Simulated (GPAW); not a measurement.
Computed results, one entry a study.

**A GW chain in GPAW: CdBr2 (2H monolayer)**

The cell holds 3 atoms: 1 Cd and 2 Br. Cell: a = 3.761 Å, b = 3.761 Å, c = 14.400 Å, α = 90.0°, β = 90.0°, γ = 120.0°. Vacuum lies along c.

```
Cd Br
1.0
     3.76142    0.00000    0.00000
    -1.88071    3.25748    0.00000
     0.00000    0.00000   14.40000
Cd Br
1 2
Direct
  0.33333 0.66667 0.50000
  0.66667 0.33333 0.61842
  0.66667 0.33333 0.38158
```

```yaml
method: DFT, LDA, plane waves, PAW (and 1 further level or step)
program: GPAW 26.7.0
settings_of_one_run: cutoff 550 eV, GPAW PAW setups 1.2.1 data release, 9×9×1 k-mesh
cost: 4 runs, 4.3 min in all on 8 MPI ranks of Arm Neoverse V1, shared host (the runs of this entry)
notes: Values taken over the cell’s volume include its vacuum. The start is a generated structure, not a measured one. Limits: no spin-orbit coupling. Bands and cutoff are finite, so the gap is not at the basis limit. The miss can reach some tenths of an eV and take either sign; the mesh is an error of its own.
lda_gap: 2.57 eV, direct
g0w0_gap_on_the_mesh: 4.83 eV
gw_settings: 9×9×1 mesh, 133 bands, screening to 48 eV, full frequency, Hilbert transform
known_limits: not at the basis limit; no spin-orbit coupling
```

G0W0 moves the gap on the mesh from 2.57 eV to 4.83 eV (+2.26 eV), with Z of 0.79 and 0.82 at the edges. Only 1 of the mesh's irreducible points was corrected, so a valley elsewhere could overtake.

[Paths, hosts, dates, memory and timing lines, banners, echoed tables and standing remarks are left out of the program output.]

[Logs are printed without paths, hosts, clocks, repeated set-up lines and the standing remarks that a program may print on its own settings, such as how far it seeks lower states.]

[Runs of the session that timed out or met a known fault of the program may be left out.]

[Hosts, paths, dates, database ids (printed as entryN), source tags and the programs' standing remarks are cut or masked in the printed files.]
